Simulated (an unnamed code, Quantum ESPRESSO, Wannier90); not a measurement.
# Ballistic channels from Wannier functions: straight Ge chain, spacing 2.35 Å, part 2 of 5

How many channels does the wire offer, and does a small Wannier basis get them right? The wire: straight Ge chain, spacing 2.35 Å.

Quantum ESPRESSO 7.5 and Wannier90 3.1.0; plane-wave DFT, PBE, PseudoDojo norm-conserving pseudopotentials; cross-check by the unnamed code with PAW datasets.

So far. Step 2 (Self-consistent run): The run needed 9 iterations to bring the estimated error under 1e-07 Ry.

**4. Neighbour list from wannier90 -pp**

Level of this step: maximally localised Wannier functions and ballistic conductance; plane-wave DFT, PBE, PseudoDojo norm-conserving pseudopotentials (Wannier90).

The .win file sets projections and windows: states in the frozen window are kept exactly, the outer window gives room to disentangle.

Input file wan.win:

```
num_wann = 4
num_bands = 17
num_iter = 200
num_print_cycles = 20
conv_tol = 1e-8
conv_window = 5
guiding_centres = true
dis_num_iter = 1500
dis_conv_tol = 1e-8
dis_win_min = -13.8291
dis_win_max = 6.1709
dis_froz_max = -1.3291
search_shells = 120
fermi_energy = -2.8291

transport = true
transport_mode = bulk
one_dim_axis = z
dist_cutoff = 18.7
dist_cutoff_mode = one_dim
tran_win_min = -4.0
tran_win_max = 2.0
tran_energy_step = 0.02

bands_plot = true
bands_num_points = 96
begin kpoint_path
G 0.0 0.0 0.0 Z 0.0 0.0 0.5
end kpoint_path

begin projections
Ge:s;p
end projections

begin unit_cell_cart
ang
  8.0000000000 0.0000000000 0.0000000000
  0.0000000000 8.0000000000 0.0000000000
  0.0000000000 0.0000000000 2.3500000000
end unit_cell_cart

begin atoms_frac
  Ge 0.0000000000 0.0000000000 0.0000000000
end atoms_frac

mp_grid = 1 1 16
begin kpoints
  0.0 0.0 0.0000000000
  0.0 0.0 0.0625000000
  0.0 0.0 0.1250000000
  0.0 0.0 0.1875000000
  0.0 0.0 0.2500000000
  0.0 0.0 0.3125000000
  0.0 0.0 0.3750000000
  0.0 0.0 0.4375000000
  0.0 0.0 0.5000000000
  0.0 0.0 0.5625000000
  0.0 0.0 0.6250000000
  0.0 0.0 0.6875000000
  0.0 0.0 0.7500000000
  0.0 0.0 0.8125000000
  0.0 0.0 0.8750000000
  0.0 0.0 0.9375000000
end kpoints
```

Run with:

```bash
$ OMP_NUM_THREADS=1 wannier90.x -pp wan > wan.pp.log
```

Log:

```text
+---------------------------------------------------+
             |                                                   |
             |                   WANNIER90                       |
             |                                                   |
             +---------------------------------------------------+
             |                                                   |
             |        Welcome to the Maximally-Localized         |
             |        Generalized Wannier Functions code         |
             |                             |
             |                                                   |
             |                                                   |
             |  Wannier90 Developer Group:                       |
             |    Giovanni Pizzi    (EPFL)                       |
             |    Valerio Vitale    (Cambridge)                  |
             |    David Vanderbilt  (Rutgers University)         |
             |    Nicola Marzari    (EPFL)                       |
             |    Ivo Souza         (Universidad del Pais Vasco) |
             |    Arash A. Mostofi  (Imperial College London)    |
             |    Jonathan R. Yates (University of Oxford)       |
             |                                                   |
             |  For the full list of Wannier90 3.x authors,      |
             |  please check the code documentation and the      |
             |  README on the GitHub page of the code            |
             |                                                   |
             |                                                   |
             |  Please cite                                      |
             |                                                   |
             |  [ref] "Wannier90 as a community code:            |
             |        new features and applications",            |
             |        G. Pizzi et al., J. Phys. Cond. Matt. 32,  |
             |        165902 (2020).                             |
             |            |
             |                                                   |
             |  in any publications arising from the use of      |
             |  this code. For the method please cite            |
             |                                                   |
             |  [ref] "Maximally Localized Generalised Wannier   |
             |         Functions for Composite Energy Bands"     |
             |         N. Marzari and D. Vanderbilt              |
             |         Phys. Rev. B 56 12847 (1997)              |
             |                                                   |
             |  [ref] "Maximally Localized Wannier Functions     |
             |         for Entangled Energy Bands"               |
             |         I. Souza, N. Marzari and D. Vanderbilt    |
             |         Phys. Rev. B 65 035109 (2001)             |
             |                                                   |
             |                                                   |
             | Copyright (c) 1996-2020                           |
             |        The Wannier90 Developer Group and          |
             |        individual contributors                    |
             |                                                   |
             |      Release: 3.1.0        5th March    2020      |
             |                                                   |
             | This program is free software; you can            |
             | redistribute it and/or modify it under the terms  |
             | of the GNU General Public License as published by |
             | the Free Software Foundation; either version 2 of |
             | the License, or (at your option) any later version|
             |                                                   |
             | This program is distributed in the hope that it   |
             | will be useful, but WITHOUT ANY WARRANTY; without |
             | even the implied warranty of MERCHANTABILITY or   |
             | FITNESS FOR A PARTICULAR PURPOSE. See the GNU     |
             | General Public License for more details.          |
             |                                                   |
             | You should have received a copy of the GNU General|
             | Public License along with this program; if not,   |
             | write to the Free Software Foundation, Inc.,      |
             | 675 Mass Ave, Cambridge, MA 02139, USA.           |
             |                                                   |
             +---------------------------------------------------+
[date or host left out]
             +---------------------------------------------------+

 ******************************************************************************
 * -> Using CODATA 2006 constant values                                       *
 *    (                      *
 * -> Using Bohr value from CODATA                                            *
 ******************************************************************************

 Running in serial (with parallel executable)

                                    ------
                                    SYSTEM
                                    ------

                              Lattice Vectors (Ang)
                    a_1     8.000000   0.000000   0.000000
                    a_2     0.000000   8.000000   0.000000
                    a_3     0.000000   0.000000   2.350000

                   Unit Cell Volume:     150.40000  (Ang^3)

                        Reciprocal-Space Vectors (Ang^-1)
                    b_1     0.785398   0.000000   0.000000
                    b_2     0.000000   0.785398   0.000000
                    b_3     0.000000   0.000000   2.673696

 *----------------------------------------------------------------------------*
 |   Site       Fractional Coordinate          Cartesian Coordinate (Ang)     |
 +----------------------------------------------------------------------------+
 | Ge   1   0.00000   0.00000   0.00000   |    0.00000   0.00000   0.00000    |
 *----------------------------------------------------------------------------*
                                ------------
                                K-POINT GRID
                                ------------

             Grid size =  1 x  1 x 16      Total points =   16

 *---------------------------------- MAIN ------------------------------------*
 |  Number of Wannier Functions               :                 4             |
 |  Number of Objective Wannier Functions     :                 4             |
[...]
|  Write on-site energies <0n|H|0n> to file  :                 F             |
 |  Use guiding centre to control phases      :                 T             |
 |  Use phases for initial projections        :                 F             |
 |  Iterations before starting guiding centres:                 0             |
 |  Iterations between using guiding centres  :                 1             |
 *----------------------------------------------------------------------------*
 *------------------------------- DISENTANGLE --------------------------------*
 |  Using band disentanglement                :                 T             |
 |  Total number of iterations                :              1500             |
 |  Mixing ratio                              :             0.500             |
 |  Convergence tolerence                     :         1.000E-08             |
 |  Convergence window                        :                 3             |
 *----------------------------------------------------------------------------*
 *-------------------------------- PLOTTING ----------------------------------*
 |  Plotting interpolated bandstructure       :                 T             |
 |   Number of K-path sections                :                 1             |
 |   Divisions along first K-path section     :                96             |
 |   Output format                            :           gnuplot             |
 |   Output mode                              :               s-k             |
 *----------------------------------------------------------------------------*
 |   K-space path sections:                                                   |
 |    From: G       0.000  0.000  0.000     To: Z       0.000  0.000  0.500   |
 *----------------------------------------------------------------------------*
 *------------------------------- TRANSPORT ----------------------------------*
 |  Transport mode                            :              bulk             |
 |   Hamiltonian from external files          :                 F             |
 |   System extended in                       :                 z             |
 |   Centre of the unit cell to which WF are translated (fract. coords):      |
 |                                       0.000000,    0.000000,    0.000000   |
 |  Fermi energy (eV)                         :            -2.829             |
 *----------------------------------------------------------------------------*

 *---------------------------------- K-MESH ----------------------------------*
 +----------------------------------------------------------------------------+
 |                    Distance to Nearest-Neighbour Shells                    |
 |                    ------------------------------------                    |
 |          Shell             Distance (Ang^-1)          Multiplicity         |
 |          -----             -----------------          ------------         |
 |             1                   0.167106                      2            |
 |             2                   0.334212                      2            |
 |             3                   0.501318                      2            |
 |             4                   0.668424                      2            |
 |             5                   0.785398                      4            |
 |             6                   0.802979                      8            |
 |             7                   0.835530                      2            |
 |             8                   0.853550                      8            |
 |             9                   0.931756                      8            |
 |            10                   1.002636                      2            |
 |            11                   1.031330                      8            |
 |            12                   1.110721                      4            |
 |            13                   1.123221                      8            |
 |            14                   1.146717                      8            |
 |            15                   1.159913                      8            |
 |            16                   1.169742                      2            |
[...]
|           113                   2.875826                     16            |
 |           114                   2.883341                      8            |
 |           115                   2.888615                      8            |
 |           116                   2.895229                      8            |
 |           117                   2.903512                     16            |
 |           118                   2.909612                     16            |
 |           119                   2.925310                     16            |
 |           120                   2.947373                      8            |
 +----------------------------------------------------------------------------+
 | The b-vectors are chosen automatically                                     |
 | The following shells are used:   1,  5                                     |
 +----------------------------------------------------------------------------+
 |                        Shell   # Nearest-Neighbours                        |
 |                        -----   --------------------                        |
 |                          1               2                                 |
 |                          5               4                                 |
 +----------------------------------------------------------------------------+
 | Completeness relation is fully satisfied [Eq. (B1), PRB 56, 12847 (1997)]  |
 +----------------------------------------------------------------------------+
 |                  b_k Vectors (Ang^-1) and Weights (Ang^2)                  |
 |                  ----------------------------------------                  |
 |            No.         b_k(x)      b_k(y)      b_k(z)        w_b           |
 |            ---        --------------------------------     --------        |
 |             1         0.000000    0.000000    0.167106    17.905480        |
 |             2         0.000000    0.000000   -0.167106    17.905480        |
 |             3         0.785398    0.000000    0.000000     0.810569        |
 |             4         0.000000    0.785398    0.000000     0.810569        |
 |             5         0.000000   -0.785398    0.000000     0.810569        |
 |             6        -0.785398    0.000000    0.000000     0.810569        |
 +----------------------------------------------------------------------------+
 |                           b_k Directions (Ang^-1)                          |
 |                           -----------------------                          |
 |            No.           x           y           z                         |
 |            ---        --------------------------------                     |
 |             1         0.000000    0.000000    0.167106                     |
 |             2         0.785398    0.000000    0.000000                     |
 |             3         0.000000    0.785398    0.000000                     |
 +----------------------------------------------------------------------------+

 *============================================================================*

 Starting a new Wannier90 calculation ...

 Exiting... wan.nnkp written.
```

**5. Overlaps and projections**

pw2wannier90.x computes the overlaps between neighbouring k-points and the projections.

Input file wan.p2w.in:

```
&inputpp
  prefix = 'nscf'
  outdir = './out'
  seedname = 'wan'
  write_mmn = .true.
  write_amn = .true.
  write_unk = .false.
/
```

Run with:

```bash
$ OMP_NUM_THREADS=1 mpirun -n 2 pw2wannier90.x -in wan.p2w.in > wan.p2w.out
```

Log:

```text
[banner, memory and clock lines left out]
Program PW2WANNIER v.7.5 starts

          URL

     Reading nscf_save data

     ./out/nscf.save/

     IMPORTANT: XC functional enforced from input :
     Exchange-correlation= PBE
                           (   1   4   3   4   0   0   0)
     Any further DFT definition will be discarded
     Please, verify this is what you really want

     Reading collected, re-writing distributed wavefunctions

      Spin CASE ( default = unpolarized )

  Wannier mode is: standalone

  -----------------
  *** Reading nnkp
  -----------------

  Checking info from wannier.nnkp file

  - Real lattice is ok
  - Reciprocal lattice is ok
  - K-points are ok
  - Number of wannier functions is ok (  4)
  - All guiding functions are given

  Projections:
    0.000000    0.000000    0.000000  0  1  1    1.000000
    0.000000    0.000000    0.000000  1  1  1    1.000000
    0.000000    0.000000    0.000000  1  2  1    1.000000
    0.000000    0.000000    0.000000  1  3  1    1.000000

  Reading data about k-point neighbours

  All neighbours are found

  Opening pp-files

  *** Compute  A projections

  Number of local k points =       16
       1       2       3       4       5       6       7       8       9      10
      11      12      13      14      15      16
  AMN calculated

  ---------------
  *** Compute  M
  ---------------

  Number of local k points =       16
       1       2       3       4       5       6       7       8       9      10
      11      12      13      14      15      16
  MMN calculated

  *** Orbital terms are not computed

  *** SHC terms are not computed

  ----------------
  *** Write bands
  ----------------

  *** Plot info is not printed

  *** Parity info is not printed

  ------------
  *** Stop pp
  ------------

     Internal routines:
```

[end of part 2 of 5]

[Logs are printed without paths, hosts, clocks, repeated set-up lines and the standing remarks that a program may print on its own settings, such as how far it seeks lower states.]

[Hosts, paths, dates, database ids (printed as entryN), source tags and the programs' standing remarks are cut or masked in the printed files.]

[Maps of the electrostatic potential energy from the unnamed code leave out the sawtooth potential of an applied field or a dipole correction, so their vacuum need not be flat; planar profiles and work functions include it.]
